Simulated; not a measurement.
# Phonons of TiNi2 in the AlB2 type, part 2 of 3

Question: is the lattice of TiNi2 in the AlB2 type stable, and if so, what are its coupling constant and resistivity?

DFT PBEsol, scalar-relativistic, plane waves, PAW; PAW set soft_1.

So far. Step 2 (Rough relaxation): The largest force is now zero by symmetry and the largest stress component 0.079 GPa. Step 3 (Relaxation): The largest force is now zero by symmetry and the largest stress component 2.3e-4 GPa. The relaxed cell has a = 4.058, c = 2.549 Å (conventional setting).

The structure was built from a prototype and need not be the compound's stable phase.

**4. Relaxing tightly for phonons**

No force is left; the cell is relaxed once more with another smearing and tight thresholds.

input.yaml

```yaml
crystal:
  lattice:
    - [4.0584839332, -3.334e-06, 0.0]
    - [-2.0292390793, 3.514751854, 0.0]
    - [0.0, 0.0, 2.5485023174]
  atoms:
    - { symbol: Ti, position: [0.0, 0.0, 0.0] }
    - { symbol: Ni, position: [0.3333333333, 0.6666666667, 0.5] }
    - { symbol: Ni, position: [0.6666666667, 0.3333333333, 0.5] }
kpoints:
  mp_grid: { grid: [9, 9, 12] }
hamiltonian:
  xc: pbesol
  pseudopotentials: { kind: paw, paw: { folder: soft_1 }, xc_functional: pbe }
scf:
  occupations: { method: methfessel_paxton, width: 0.2 }
output:
  forces: true
  stress: true
  eigenvalues: true
relax:
  adjacent_minimum: "off"
  f_tol: 0.001
  max_steps: 60
  cell: { stress_tol: 0.01 }
```

The run is started by

```console
$ dft run input.yaml --threads 4 --pin off --max-ram 12288MiB --backend cpu --events-out ev --progress --plain --runs-dir out
```

Numbers of over 12 decimals in the logs are rounded to 6 here.

Log:

```text
[the first part of the log is left out]
  E_paw        = -4262.294787  (= ΣΔE_a)
  E_vpaw       = -1369.763767  (= ΣTr[D̂ρ^β])
  E_aug_tail   = 0.001622  (compensation charges beyond the density's cutoff)
  E_ewald      = -7028.622258
  E_core_change = 0.533963  (= ΣΔE_core)
  E_smearing   = 0.003554  (= −TS)
  E_closure    = -0.000000  (closes the sum)
  Σ components = -14084.602392   (vs F -14084.602392, Δ=0.00e0)
[...]
--- Stress (GPa, compression-positive) ---
        0.001308       0.000000      -0.000000
       -0.000000       0.001308      -0.000000
       -0.000000      -0.000000       0.001172
  P = ⅓ Tr σ = 0.0013 GPa (0.013 kbar)
--- Band table (eV; the first three rows and the last of 84) ---
[...]
--- Relaxed structure (4 steps of the walk, 4 accepted, 1 SCFs on fresh bases) ---
[...]
cell:  # Å, volume = 36.3357 Å³
    - [4.059630, -3.3349248335668254e-6, 0]
    - [-2.029812, 3.515744, 0]
    - [0, 0, 2.545830]
  atoms:
    - { symbol: Ti, position: [0, 0, 0] }
    - { symbol: Ni, position: [0.333333, 0.666667, 0.5] }
    - { symbol: Ni, position: [0.666667, 0.333333, 0.5] }
```

Elapsed: 6.9 s, on 4 threads of Arm Neoverse V1, shared host; peak memory 0.49 GiB; 25 s of CPU time.

Relaxation path:

```csv
step,energy less that of the first step (eV),largest force component (eV/Å),pressure (GPa),volume (Å³)
1,0.0000,0.0000,-0.05,36.35
2,0.0000,0.0000,-0.02,36.34
3,0.0000,0.0000,-0.01,36.34
4,0.0000,0.0000,0.00,36.34
5,0.0000,0.0000,0.00,36.34
```

The log counts 1 steps on a newly chosen plane-wave basis, not all of them marked here; energy and pressure can jump at such steps.

| conventional cell, symmetrised | before | after | change |
| --- | --- | --- | --- |
| a (Å) | 4.058 | 4.060 | +0.0 % |
| b (Å) | 4.058 | 4.060 | +0.0 % |
| c (Å) | 2.549 | 2.546 | -0.1 % |
| volume (Å³/atom) | 12.12 | 12.11 | -0.0 % |

The relaxed structure:

```cif
data_structure
_symmetry_space_group_name_H-M 'P 1'
_symmetry_Int_Tables_number 1
_cell_length_a 4.0596
_cell_length_b 4.0596
_cell_length_c 2.5458
_cell_angle_alpha 90.000
_cell_angle_beta 90.000
_cell_angle_gamma 120.000
_cell_volume 36.34
loop_
_atom_site_label
_atom_site_type_symbol
_atom_site_fract_x
_atom_site_fract_y
_atom_site_fract_z
_atom_site_occupancy
Ti1 Ti 0.00000 0.00000 0.00000 1
Ni2 Ni 0.33333 0.66667 0.50000 1
Ni3 Ni 0.66667 0.33333 0.50000 1
```

This step gave:

```yaml
pressure: 0.001263 GPa
volume_per_atom: 12.11 Å³/atom
```

The largest force is now zero by symmetry and the largest stress component 0.0013 GPa, small enough for phonons.

**5. Phonons: q 2×2×2, k 4×4×6**

Couplings are defined for a stable lattice alone, so phonons come first.

input.yaml

```yaml
crystal:
  lattice:
    - [4.0596299084, -3.3349e-06, 0.0]
    - [-2.0298120661, 3.5157442981, 0.0]
    - [0.0, 0.0, 2.5458303464]
  atoms:
    - { symbol: Ti, position: [0.0, 0.0, 0.0] }
    - { symbol: Ni, position: [0.3333333333, 0.6666666667, 0.5] }
    - { symbol: Ni, position: [0.6666666667, 0.3333333333, 0.5] }
kpoints:
  mp_grid: { grid: [4, 4, 6] }
hamiltonian:
  xc: pbesol
  pseudopotentials: { kind: paw, paw: { folder: soft_1 }, xc_functional: pbe }
scf:
  occupations: { method: methfessel_paxton, width: 0.2 }
output:
  eigenvalues: true
phonons:
  method: dfpt
  qmesh: [2, 2, 2]
  temperatures: { t_max: 1000, t_step: 50 }
  qpath:
    path:
      - [[0.0, 0.0, 0.0], [0.5, 0.0, 0.0], [0.33333333, 0.33333333, 0.0], [0.0, 0.0, 0.0], [0.0, 0.0, 0.5], [0.5, 0.0, 0.5], [0.33333333, 0.33333333, 0.5], [0.0, 0.0, 0.5]]
      - [[0.5, 0.0, 0.5], [0.5, 0.0, 0.0]]
      - [[0.33333333, 0.33333333, 0.5], [0.33333333, 0.33333333, 0.0]]
    npoints: 10
```

Log:

```text
Warning: phonons: the dynamical matrix that this run interpolates holds no multipole term above the dipole-dipole one, and a site of this crystal is no centre of inversion, so its interpolated transverse optical and acoustic branches and sound speeds can stay off near Gamma, and the density of states and the thermodynamics with them. What a run solves at a wave vector of phonons.qpoints, Gamma apart, where the deck admits one, is free of this, and under fd what a larger phonons.supercell samples
[...]
Crystal: 3 atoms, lattice volume = 36.336 Å³
Basis set: ecut = 420 eV, 705 PW (Γ), exchange–correlation on 60×60×36 points (8 copies of the dense FFT grid, shifted against one another)
Bands: 29, of which v1, the nominal top of the filled ones, is band 24 counted from 1 (23 counted from 0)
Symmetry: 24 space group operations
k-points: 16 of 96
[...]
SCF iter   1: F=—  HF=-14085.006089 eV  |F-HF|=—  |Δ(HF+E_count)|=         —  Δρ=6.26e-2  dr2=8.98e-1  ethr=3.10e-3  ⟨swp⟩=3.9  Hψ=1525  notcnv=0
[...]
SCF iter  10: F=-14084.728833 eV  HF=-14084.728833 eV  |F-HF|=1.82e-12  |Δ(HF+E_count)|=  5.46e-12  S|Δr|=    0.00e0  Δρ=8.72e-8  dr2=1.04e-12  ethr=1.00e-12  ⟨swp⟩=6.3  Hψ=2108  notcnv=0
SCF 1 converged in 10 iterations: F = -14084.728833 eV  dr2 = 1.04e-12
[...]
SCF iter   1: F=—  HF=-14084.728833 eV  |F-HF|=—  |Δ(HF+E_count)|=         —  Δρ=2.48e-7  dr2=9.68e-12  ethr=6.62e-9  ⟨swp⟩=4.1  Hψ=3063  notcnv=0
eigensolver tolerance schedule: the retry pair's looser diagonalisation over-reported the residual by 328306.18 of it (diagonalisation noise at 2.35 of the residual, at the tolerance the schedule requests for it); recorded, not acted on — ethr = c·dr2/N_el stays at c = 1.0e-1
[...]
SCF iter   2: F=—  HF=-14084.728833 eV  |F-HF|=—  |Δ(HF+E_count)|=   2.44e-9  S|Δr|=    0.00e0  Δρ=2.47e-7  dr2=1.11e-11  ethr=1.00e-12  ⟨swp⟩=7.4  Hψ=2038  notcnv=0
SCF iter   3: F=-14084.728833 eV  HF=-14084.728833 eV  |F-HF|=1.82e-12  |Δ(HF+E_count)|=  9.64e-11  S|Δr|=    0.00e0  Δρ=1.07e-7  dr2=2.09e-12  ethr=1.00e-12  ⟨swp⟩=1.3  Hψ=1018  notcnv=0
SCF 2 converged in 3 iterations: F = -14084.728833 eV  dr2 = 2.09e-12
phonons: the bands overlap, so this run is a metal and interpolates without the dipole-dipole term. If the crystal is really an insulator or semiconductor, its LO-TO splitting is missing
NSCF: frozen V_eff on 16 k-points
[...]
DFPT response loops at q = (0, 0, 0) (fractional): preconditioner auto → Kerker (q_TF=auto, 2.858 Å⁻¹) (partly filled bands, converged f_vac=0.000); β = 1.00, the filter's whole step (`scf.mixing.beta` (0.50) is not read by the response loops under this deck's `scf.mixing.preconditioner`; to damp them name `kerker` or `kerker_dos`, under which they read `scf.mixing.beta`, and type it under 1.00, their step now; both keys bind the ground state too); Broyden in place of MSR1
[...]
SCF converged after 10 iterations
Stability not checked: this state was not tested for a lower state beside it, because cold or Methfessel-Paxton smearing, or corrected tetrahedra, fill the levels in a way that the test cannot read (fill_not_monotonic; see scf.lower_state_search)
Free energy (F): -14084.728833 eV
[...]
Internal energy: -14084.741570 eV  (E = F + TS)
E sigma→0 (E₀):  -14084.732018 eV
Entropy (-TS):   0.012737 eV (4.246 meV/atom)
Fermi energy:    16.997009 eV
[...]
--- Band table (eV; the first three rows and the last of 16) ---
  k-point 0: bands = [... 20 lower, 15.6932, 16.2938, 16.2938, 16.4634, 16.6067, 16.6067, 20.2299, 20.2299, ... 1 higher]
  k-point 1: bands = [... 20 lower, 15.2999, 16.0909, 16.0909, 17.2607, 17.5616, 17.5616, 19.5317, 19.5317, ... 1 higher]
  k-point 2: bands = [... 20 lower, 15.7157, 15.7157, 16.3755, 18.7565, 18.7565, 18.8593, 18.9280, 18.9280, ... 1 higher]
  k-point 15: bands = [... 20 lower, 15.8109, 16.8317, 17.1819, 17.3741, 17.4936, 17.8358, 19.2366, 20.0018, ... 1 higher]
--- Phonons (Γ-DFPT): 4 representative perturbations + reference (Σ response iterations 13) ---
  ASR residual: 6.553e-5 → 0.000e0 eV/Å²; symmetrization residual: 9.956e-6 eV/Å²
  ASR residual per site (eV/Å²): 2.50e-5 6.55e-5 6.55e-5
  Γ frequencies (cm⁻¹): -67.30 0.00 0.00 0.00 187.39 245.34 245.34 286.88 286.88
--- Phonons (arbitrary-q DFPT): 4 irreducible q on the 2×2×2 mesh ---
  q = [0.0000, 0.0000, 0.0000] (star 1, of the zone-centre solve; hermiticity 1.26e-6, symmetrization 4.63e-7): -67.30 -0.00 0.00 0.00 187.39 245.34 245.34 286.88 286.88
  q = [0.0000, 0.0000, -0.5000] (star 1, 4 solved perturbations in 112 linear systems a pass and spin channel, the states on 40 of 96 k-point pairs; hermiticity 1.39e-7, symmetrization 1.27e-7): 110.92 110.92 143.92 167.75 167.75 207.04 278.17 278.17 333.07
[...]
sum rule: each row above includes the acoustic sum rule's correction from the zone centre's row sums; it moved no ω² by more than (0.55 cm⁻¹)²
  mesh force constants: q→R imaginary residual 1.40e-17; ASR residual 6.553e-5 → 0.000e0 eV/Å²; symmetrization residual 1.421e-14 eV/Å²
  interpolated dispersion: 93 rows × 9 modes
  density of states and harmonic sums: on the 18×18×24 q-mesh, interpolated from the force constants of a 2×2×2 supercell (no non-analytic term)
  largest difference from the sums on the solved wave vectors: F 2.34e-1 eV, S 3.22e-4 and C_V 8.90e-5 eV/K
  zero-point energy: 0.099594 eV/cell   skipped modes (ω ≤ 0): 125, of them read as no rigid motion or as one in doubt: 122 (2.190e-1 modes/cell left out, lowest -67.30 cm⁻¹)   left out of the sums: 2.44e-2 of the cell's modes: C_V's classical limit lies that fraction below 3 k_B per atom; for a crystal, a wire or a layer, F and S can be off by more, and a phonons.interpolated_qmesh denser along its periods is the remedy for the sampling
```

The job ended after 31 s (4 threads; peak memory 0.59 GiB).

The column dr2 measures how far the density is from self-consistency, as an energy; F and HF (Harris–Foulkes) agree once it is small.

This step gave:

```
share of imaginary modes in the plain interpolation between solved wavevectors : 0.0238
highest frequency, solved or plainly interpolated                              : 360.8 cm⁻¹
```

Solved on the 2×2×2 mesh alone; all other wavevectors are interpolated. The phonon branches at the labelled points (cm⁻¹):

```
    point  branch 1  branch 2  branch 3  branch 4  branch 5  branch 6  branch 7  branch 8  branch 9
        Γ       -67         0         0         0       187       245       245       287       287
  halfway       -56        41        63       128       183       207       208       285       303
        M       -44        66       109       161       163       176       221       251       312
  halfway       -24        61        95       161       165       174       229       256       305
        K        44        44        85       161       161       172       250       250       298
  halfway       -50        44        68       147       181       194       203       285       302
        Γ       -67         0         0         0       187       245       245       287       287
  halfway        57        57        90       154       217       217       266       283       283
        A       111       111       144       168       168       207       278       278       333
  halfway        96        98       127       161       163       224       262       285       345
        L       -64        86       144       158       178       226       243       290       356
  halfway       -40        48       124       172       198       223       234       290       359
        H       -28        70        70       208       208       214       214       289       361
  halfway        85        87       140       140       179       224       257       286       348
        A       111       111       144       168       168       207       278       278       333
jump to L       -64        86       144       158       178       226       243       290       356
  halfway        70        98       124       158       160       209       242       284       301
        M       -44        66       109       161       163       176       221       251       312
jump to H       -28        70        70       208       208       214       214       289       361
  halfway        57        86        86       177       177       231       231       271       305
        K        44        44        85       161       161       172       250       250       298
```

The phonon branches as a text plot (rows in cm⁻¹):

```
    352 |                           ***********  **      **
    334 |                       ****           **  *       *
    316 |    ***               *                    * ***   *
    298 | ***   ********      *       ***        *****       ****
    281 |****       ******************   ********        ****
    263 |    ** ** *               **        **      **
    245 |*     * **     *** *        ***    *    ***** **    ****
    227 | **   **  *   *   **      ******* ****  **   * *  ** *
    209 |  * **     ***   *  *  ***      ***   **  ***** **
    191 |****        *****    **       ***  *          *   **  *
    174 |   **********       * **** *** *  ********     *    *  *
    156 |   * ****** *           *******       **********     ***
    138 |                   *  **** ***      ** **  *
    120 |             *       *  ***    *   *  **
    102 |  * ****          * * ******      *  ***   *****
     84 | *      ****         *      *** *   *   *** **   **** **
     66 |   *****    * *  * **      *     *           ****   ***
     49 |  **    ******     *           **  *       *       *   *
     31 |***     *    **** *               *           *   *
     13 |*         *   ****                        *
     -5 |                                                 *
    -23 |       *   *                    **              *
    -41 |    ***          *          *  *         *     *
    -58 |****        *****            **         *
         Γ    M   K     Γ       A     L   H    A|L     M|H      K
```

Among the solved wavevectors the lowest mode, translations apart, is -67.3 cm⁻¹, imaginary.

(Continued in part 3 of 3.)

[Logs are printed without paths, hosts, clocks, repeated set-up lines and the standing remarks that a program may print on its own settings, such as how far it seeks lower states.]

[Hosts, paths, dates, database ids (printed as entryN), source tags and the programs' standing remarks are cut or masked in the printed files.]
